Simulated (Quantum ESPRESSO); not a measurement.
## BaTiO3 (Pm-3m): modes at Γ and the response to a field

Which modes does BaTiO3 (Pm-3m) have at the zone centre?

Calculated with Quantum ESPRESSO 7.5; DFT PBE, scalar-relativistic, plane waves, GBRV ultrasoft pseudopotentials.

## Step 1: The structure

The structure is cubic, space group Pm-3m (No. 221). Conventional cell: a = 4.006 Å, b = 4.006 Å, c = 4.006 Å, α = 90.00°, β = 90.00°, γ = 90.00°. Nearest to Ba lie 12 O at 2.83 Å. Ti has 6 O at 2.00 Å nearest. Nearest to O lie 2 Ti at 2.00 Å and 4 Ba at 2.83 Å. Farther neighbours and most contacts between anions are not listed.

## Step 2: A probe with smearing

Before anything dear is run, a loose run with smearing shows whether this is a metal and how far the cell is from rest.

probe.in reads:

```
 &control
    calculation='scf',
    prefix='x',
    outdir='./tmp',
    pseudo_dir='./pseudo',
    tprnfor=.true.,
    tstress=.true.,
    verbosity='high',
 /
 &system
    ibrav=1,
    celldm(1)=7.57024286,
    nat=5,
    ntyp=3,
    ecutwfc=55.0,
    ecutrho=440.0,
    occupations='smearing',
    smearing='gaussian',
    degauss=0.01,
 /
 &electrons
    conv_thr=1.0d-07,
    mixing_beta=0.7,
    electron_maxstep=100,
 /
ATOMIC_SPECIES
 Ba    137.3270  Ba.upf
 Ti     47.8670  Ti.upf
 O      15.9990  O.upf
ATOMIC_POSITIONS crystal
 Ba     0.500000000   0.500000000   0.500000000
 Ti     0.000000000   0.000000000   0.000000000
 O      0.500000000   0.000000000   0.000000000
 O      0.000000000   0.500000000   0.000000000
 O      0.000000000   0.000000000   0.500000000
K_POINTS automatic
 4 4 4 0 0 0
```

Started as:

```sh
OMP_NUM_THREADS=1 mpirun -n 4 pw.x -nk 4 -in probe.in > probe.out
```

The log of the run:

```text
[banners, grids, parts of the stress and lines that vanish by symmetry left out]
Program PWSCF v.7.5
     bravais-lattice index     =            1
     lattice parameter (alat)  =       7.5702  a.u.
[...]
kinetic-energy cutoff     =      55.0000  Ry
     charge density cutoff     =     440.0000  Ry
     scf convergence threshold =      1.0E-07
[...]
Exchange-correlation= SLA  PW   PBE  PBE
                           (   1   4   3   4   0   0   0)
[...]
48 Sym. Ops., with inversion, found
[...]
(     0          1          0      )
                  (     0          0          1      )
[...]
(  0.0000000  1.0000000  0.0000000 )
                  (  0.0000000  0.0000000  1.0000000 )
[...]
(     0         -1          0      )
                  (     0          0          1      )
[...]
( -1.0000000  0.0000000  0.0000000 )
                  (  0.0000000  1.0000000  0.0000000 )
[...]
number of k points=    10  Gaussian smearing, width (Ry)=  0.0100
[...]
End of self-consistent calculation
[...]
the Fermi energy is    11.2953 ev
!    total energy              =    -287.12416332 Ry
[...]
convergence has been achieved in  10 iterations
[...]
atom    1 type  1   force =     0.00000000    0.00000000    0.00000000
     atom    2 type  2   force =     0.00000000    0.00000000    0.00000000
     atom    3 type  3   force =     0.00000000    0.00000000    0.00000000
     atom    4 type  3   force =     0.00000000    0.00000000    0.00000000
     atom    5 type  3   force =     0.00000000    0.00000000    0.00000000
[...]
Total force =     0.000000     Total SCF correction =     0.000000
[...]
total   stress  (Ry/bohr**3)                   (kbar)     P=       26.60
[...]
XML data file, charge density, pseudopotentials, collected wavefunctions

   JOB DONE.
```

It took 12 s on 4 MPI ranks of Arm Neoverse V1, shared host.

Numbers from this step:

```
volume per atom   : 12.86 Å³
pressure          : 2.66 GPa
gap on the k-mesh : 1.771 eV
```

A gap of 1.8 eV opens on this mesh, so the crystal is taken as an insulator; the start stands at 2.7 GPa.

## Step 3: Relaxation

The relaxation runs at a cutoff a fifth above that of the response, since stress converges more slowly with the basis than frequencies do. Forces and stress are brought to rest with tight thresholds.

relax.in reads:

```
 &control
    calculation='vc-relax',
    prefix='x',
    outdir='./tmp',
    pseudo_dir='./pseudo',
    tprnfor=.true.,
    tstress=.true.,
    forc_conv_thr=2.0d-05,
    etot_conv_thr=1.0d-07,
    nstep=40,
 /
 &system
    ibrav=1,
    celldm(1)=7.57024286,
    nat=5,
    ntyp=3,
    ecutwfc=66,
    ecutrho=528.0,
    occupations='fixed',
    nbnd=22,
 /
 &electrons
    conv_thr=1.0d-11,
    mixing_beta=0.7,
    electron_maxstep=100,
 /
 &ions
 /
 &cell
    press_conv_thr=0.2,
 /
ATOMIC_SPECIES
 Ba    137.3270  Ba.upf
 Ti     47.8670  Ti.upf
 O      15.9990  O.upf
ATOMIC_POSITIONS crystal
 Ba     0.500000000   0.500000000   0.500000000
 Ti     0.000000000   0.000000000   0.000000000
 O      0.500000000   0.000000000   0.000000000
 O      0.000000000   0.500000000   0.000000000
 O      0.000000000   0.000000000   0.500000000
K_POINTS automatic
 6 6 6 0 0 0
```

Started as:

```sh
OMP_NUM_THREADS=1 mpirun -n 4 pw.x -nk 4 -in relax.in > relax.out
```

The log of the run:

```text
[banners, grids, parts of the stress and lines that vanish by symmetry left out]
[banner, memory and clock lines left out]
Program PWSCF v.7.5

[...]
kinetic-energy cutoff     =      66.0000  Ry
     charge density cutoff     =     528.0000  Ry
     scf convergence threshold =      1.0E-11
[...]
energy convergence thresh.=      1.0E-07
     force convergence thresh. =      2.0E-05
     press convergence thresh. =      2.0E-01
     Exchange-correlation= SLA  PW   PBE  PBE
                           (   1   4   3   4   0   0   0)
[...]
48 Sym. Ops., with inversion, found
[...]
number of k points=    20
[...]
End of self-consistent calculation
[...]
highest occupied, lowest unoccupied level (ev):    10.3511   12.1402
!    total energy              =    -287.12600539 Ry
[...]
convergence has been achieved in  32 iterations
[...]
atom    1 type  1   force =     0.00000000    0.00000000    0.00000000
     atom    2 type  2   force =     0.00000000    0.00000000    0.00000000
     atom    3 type  3   force =     0.00000000    0.00000000    0.00000000
     atom    4 type  3   force =     0.00000000    0.00000000    0.00000000
     atom    5 type  3   force =     0.00000000    0.00000000    0.00000000
     Total force =     0.000000     Total SCF correction =     0.000000
[...]
total   stress  (Ry/bohr**3)                   (kbar)     P=       26.97
[...]
number of bfgs steps    =   0
[...]
CELL_PARAMETERS (alat=  7.57024286)
[...]
ATOMIC_POSITIONS (crystal)
Ba               0.5000000000        0.5000000000        0.5000000000
Ti               0.0000000000        0.0000000000        0.0000000000
O                0.5000000000        0.0000000000        0.0000000000
O                0.0000000000        0.5000000000        0.0000000000
[...]
New effective cutoffs (rho, wfc):  522.87   65.40
[...]
End of self-consistent calculation
[...]
highest occupied, lowest unoccupied level (ev):    10.1573   11.9175
!    total energy              =    -287.12662375 Ry
[...]
convergence has been achieved in   8 iterations
[...]
atom    1 type  1   force =     0.00000000    0.00000000    0.00000000
     atom    2 type  2   force =     0.00000000    0.00000000    0.00000000
     atom    3 type  3   force =     0.00000000    0.00000000    0.00000000
     atom    4 type  3   force =     0.00000000    0.00000000    0.00000000
     atom    5 type  3   force =     0.00000000    0.00000000    0.00000000
     Total force =     0.000000     Total SCF correction =     0.000000
[...]
total   stress  (Ry/bohr**3)                   (kbar)     P=        3.67
[...]
number of bfgs steps    =   1
[...]
CELL_PARAMETERS (alat=  7.57024286)
[...]
ATOMIC_POSITIONS (crystal)
[...]
New effective cutoffs (rho, wfc):  522.11   65.30
[...]
End of self-consistent calculation
[...]
highest occupied, lowest unoccupied level (ev):    10.1268   11.8823
!    total energy              =    -287.12663604 Ry
[...]
convergence has been achieved in   9 iterations
[...]
atom    1 type  1   force =     0.00000000    0.00000000    0.00000000
     atom    2 type  2   force =     0.00000000    0.00000000    0.00000000
     atom    3 type  3   force =     0.00000000    0.00000000    0.00000000
     atom    4 type  3   force =     0.00000000    0.00000000    0.00000000
[...]
Total force =     0.000000     Total SCF correction =     0.000000
[...]
total   stress  (Ry/bohr**3)                   (kbar)     P=        0.10
[...]
number of bfgs steps    =   2
[...]
small trust_radius: resetting bfgs history
[...]
CELL_PARAMETERS (alat=  7.57024286)
[...]
ATOMIC_POSITIONS (crystal)
[...]
New effective cutoffs (rho, wfc):  522.10   65.30
[...]
End of self-consistent calculation
[...]
highest occupied, lowest unoccupied level (ev):    10.1260   11.8815
!    total energy              =    -287.12663605 Ry
[...]
convergence has been achieved in   5 iterations
[...]
atom    3 type  3   force =     0.00000000    0.00000000    0.00000000
     atom    4 type  3   force =     0.00000000    0.00000000    0.00000000
     atom    5 type  3   force =     0.00000000    0.00000000    0.00000000
     Total force =     0.000000     Total SCF correction =     0.000000
[...]
total   stress  (Ry/bohr**3)                   (kbar)     P=        0.02
[...]
bfgs converged in   4 scf cycles and   3 bfgs steps
[...]
End of BFGS Geometry Optimization
     Final enthalpy           =    -287.1266360512 Ry
     File ./tmp/x.bfgs deleted, as requested
[...]
CELL_PARAMETERS (alat=  7.57024286)
[...]
ATOMIC_POSITIONS (crystal)
[...]
O                0.0000000000        0.5000000000        0.0000000000
O                0.0000000000        0.0000000000        0.5000000000
[...]
Final scf calculation at the relaxed structure.
[...]
kinetic-energy cutoff     =      66.0000  Ry
     charge density cutoff     =     528.0000  Ry
     scf convergence threshold =      1.0E-13
[...]
press convergence thresh. =      2.0E-01
     Exchange-correlation= SLA  PW   PBE  PBE
                           (   1   4   3   4   0   0   0)
[...]
48 Sym. Ops., with inversion, found
[...]
number of k points=    20
[...]
End of self-consistent calculation
[...]
highest occupied, lowest unoccupied level (ev):    10.1260   11.8815
!    total energy              =    -287.12664982 Ry
[...]
convergence has been achieved in  29 iterations
[...]
atom    1 type  1   force =     0.00000000    0.00000000    0.00000000
     atom    2 type  2   force =     0.00000000    0.00000000    0.00000000
     atom    3 type  3   force =     0.00000000    0.00000000    0.00000000
     atom    4 type  3   force =     0.00000000    0.00000000    0.00000000
     atom    5 type  3   force =     0.00000000    0.00000000    0.00000000
     Total force =     0.000000     Total SCF correction =     0.000000
[...]
total   stress  (Ry/bohr**3)                   (kbar)     P=        0.02
[...]
XML data file, charge density, pseudopotentials, collected wavefunctions
```

Wall time 2.2 min (4 MPI ranks); 8.8 min of CPU time.

Relaxation path:

| step | energy less that of the first step (eV) | largest force (eV/Å) | pressure (GPa) | volume (Å³) |
| --- | --- | --- | --- | --- |
| 1 | 0.0000 | 0.0000 | 2.70 | 64.29 |
| 2 | -0.0084 | 0.0000 | 0.37 | 65.18 |
| 3 | -0.0086 | 0.0000 | 0.01 | 65.32 |
| 4 | -0.0086 | 0.0000 | 0.00 | 65.32 |
| 5 | -0.0088 | 0.0000 | 0.00 | 65.32 |

| conventional cell, symmetrised | before | after | change |
| --- | --- | --- | --- |
| a (Å) | 4.006 | 4.027 | +0.5 % |
| b (Å) | 4.006 | 4.027 | +0.5 % |
| c (Å) | 4.006 | 4.027 | +0.5 % |
| volume (Å³/atom) | 12.86 | 13.06 | +1.6 % |

Final coordinates:

```xyz
5
Lattice="4.0274 0.0000 0.0000 0.0000 4.0274 0.0000 0.0000 0.0000 4.0274" Properties=species:S:1:pos:R:3 pbc="T T T"
Ba    2.0137    2.0137    2.0137
Ti    0.0000    0.0000    0.0000
O     2.0137    0.0000    0.0000
O     0.0000    2.0137    0.0000
O     0.0000    0.0000    2.0137
```

The last row of the table of steps is pw.x's closing run on a basis chosen anew for the final cell, so its energy can jump.

This step gave:

```
volume per atom   : 13.06 Å³
pressure          : 0.002 GPa
gap on the k-mesh : 1.756 eV
```

The volume changes by +1.6 % from the cell with which this run began.

## Step 4: Ground state

The response is built on this ground state, so it is converged far tighter than an energy would need. With a gap, occupations are fixed, which also allows the response to an electric field.

scf.in reads:

```
 &control
    calculation='scf',
    prefix='x',
    outdir='./tmp',
    pseudo_dir='./pseudo',
    tprnfor=.true.,
    tstress=.true.,
 /
 &system
    ibrav=1,
    celldm(1)=7.6106025,
    nat=5,
    ntyp=3,
    ecutwfc=55.0,
    ecutrho=440.0,
    occupations='fixed',
    nbnd=22,
 /
 &electrons
    conv_thr=1.0d-12,
    mixing_beta=0.7,
    electron_maxstep=100,
 /
ATOMIC_SPECIES
 Ba    137.3270  Ba.upf
 Ti     47.8670  Ti.upf
 O      15.9990  O.upf
ATOMIC_POSITIONS crystal
 Ba     0.500000000   0.500000000   0.500000000
 Ti     0.000000000   0.000000000   0.000000000
 O      0.500000000   0.000000000   0.000000000
 O      0.000000000   0.500000000   0.000000000
 O      0.000000000   0.000000000   0.500000000
K_POINTS automatic
 8 8 8 0 0 0
```

Started as:

```sh
OMP_NUM_THREADS=1 mpirun -n 4 pw.x -nk 4 -in scf.in > scf.out
```

The log of the run:

```text
[banners, grids, parts of the stress and lines that vanish by symmetry left out]
[banner, memory and clock lines left out]
Program PWSCF v.7.5

[...]
kinetic-energy cutoff     =      55.0000  Ry
     charge density cutoff     =     440.0000  Ry
     scf convergence threshold =      1.0E-12
[...]
Exchange-correlation= SLA  PW   PBE  PBE
                           (   1   4   3   4   0   0   0)
[...]
48 Sym. Ops., with inversion, found
[...]
number of k points=    35
[...]
End of self-consistent calculation
[...]
highest occupied, lowest unoccupied level (ev):    10.1259   11.8825
!    total energy              =    -287.12603307 Ry
[...]
convergence has been achieved in  24 iterations
[...]
atom    1 type  1   force =     0.00000000    0.00000000    0.00000000
     atom    2 type  2   force =     0.00000000    0.00000000    0.00000000
     atom    3 type  3   force =     0.00000000    0.00000000    0.00000000
     atom    4 type  3   force =     0.00000000    0.00000000    0.00000000
     atom    5 type  3   force =     0.00000000    0.00000000    0.00000000
     Total force =     0.000000     Total SCF correction =     0.000000
[...]
total   stress  (Ry/bohr**3)                   (kbar)     P=       -1.24
[...]
XML data file, charge density, pseudopotentials, collected wavefunctions
```

It took 38 s on 4 MPI ranks; 2.5 min of CPU time.

Numbers from this step:

| Item | Value |
| --- | --- |
| pressure | -0.124 GPa |
| gap on the k-mesh | 1.757 eV |

The cell stands at -0.12 GPa, close enough for phonons.

(Part 1 of 5 ends here.)

[Host names and launcher messages were left out of these logs when they were recorded.]

[Logs are printed without paths, hosts, clocks, repeated set-up lines and the standing remarks that a program may print on its own settings, such as how far it seeks lower states.]

[Hosts, paths, dates, database ids (printed as entryN), source tags and the programs' standing remarks are cut or masked in the printed files.]
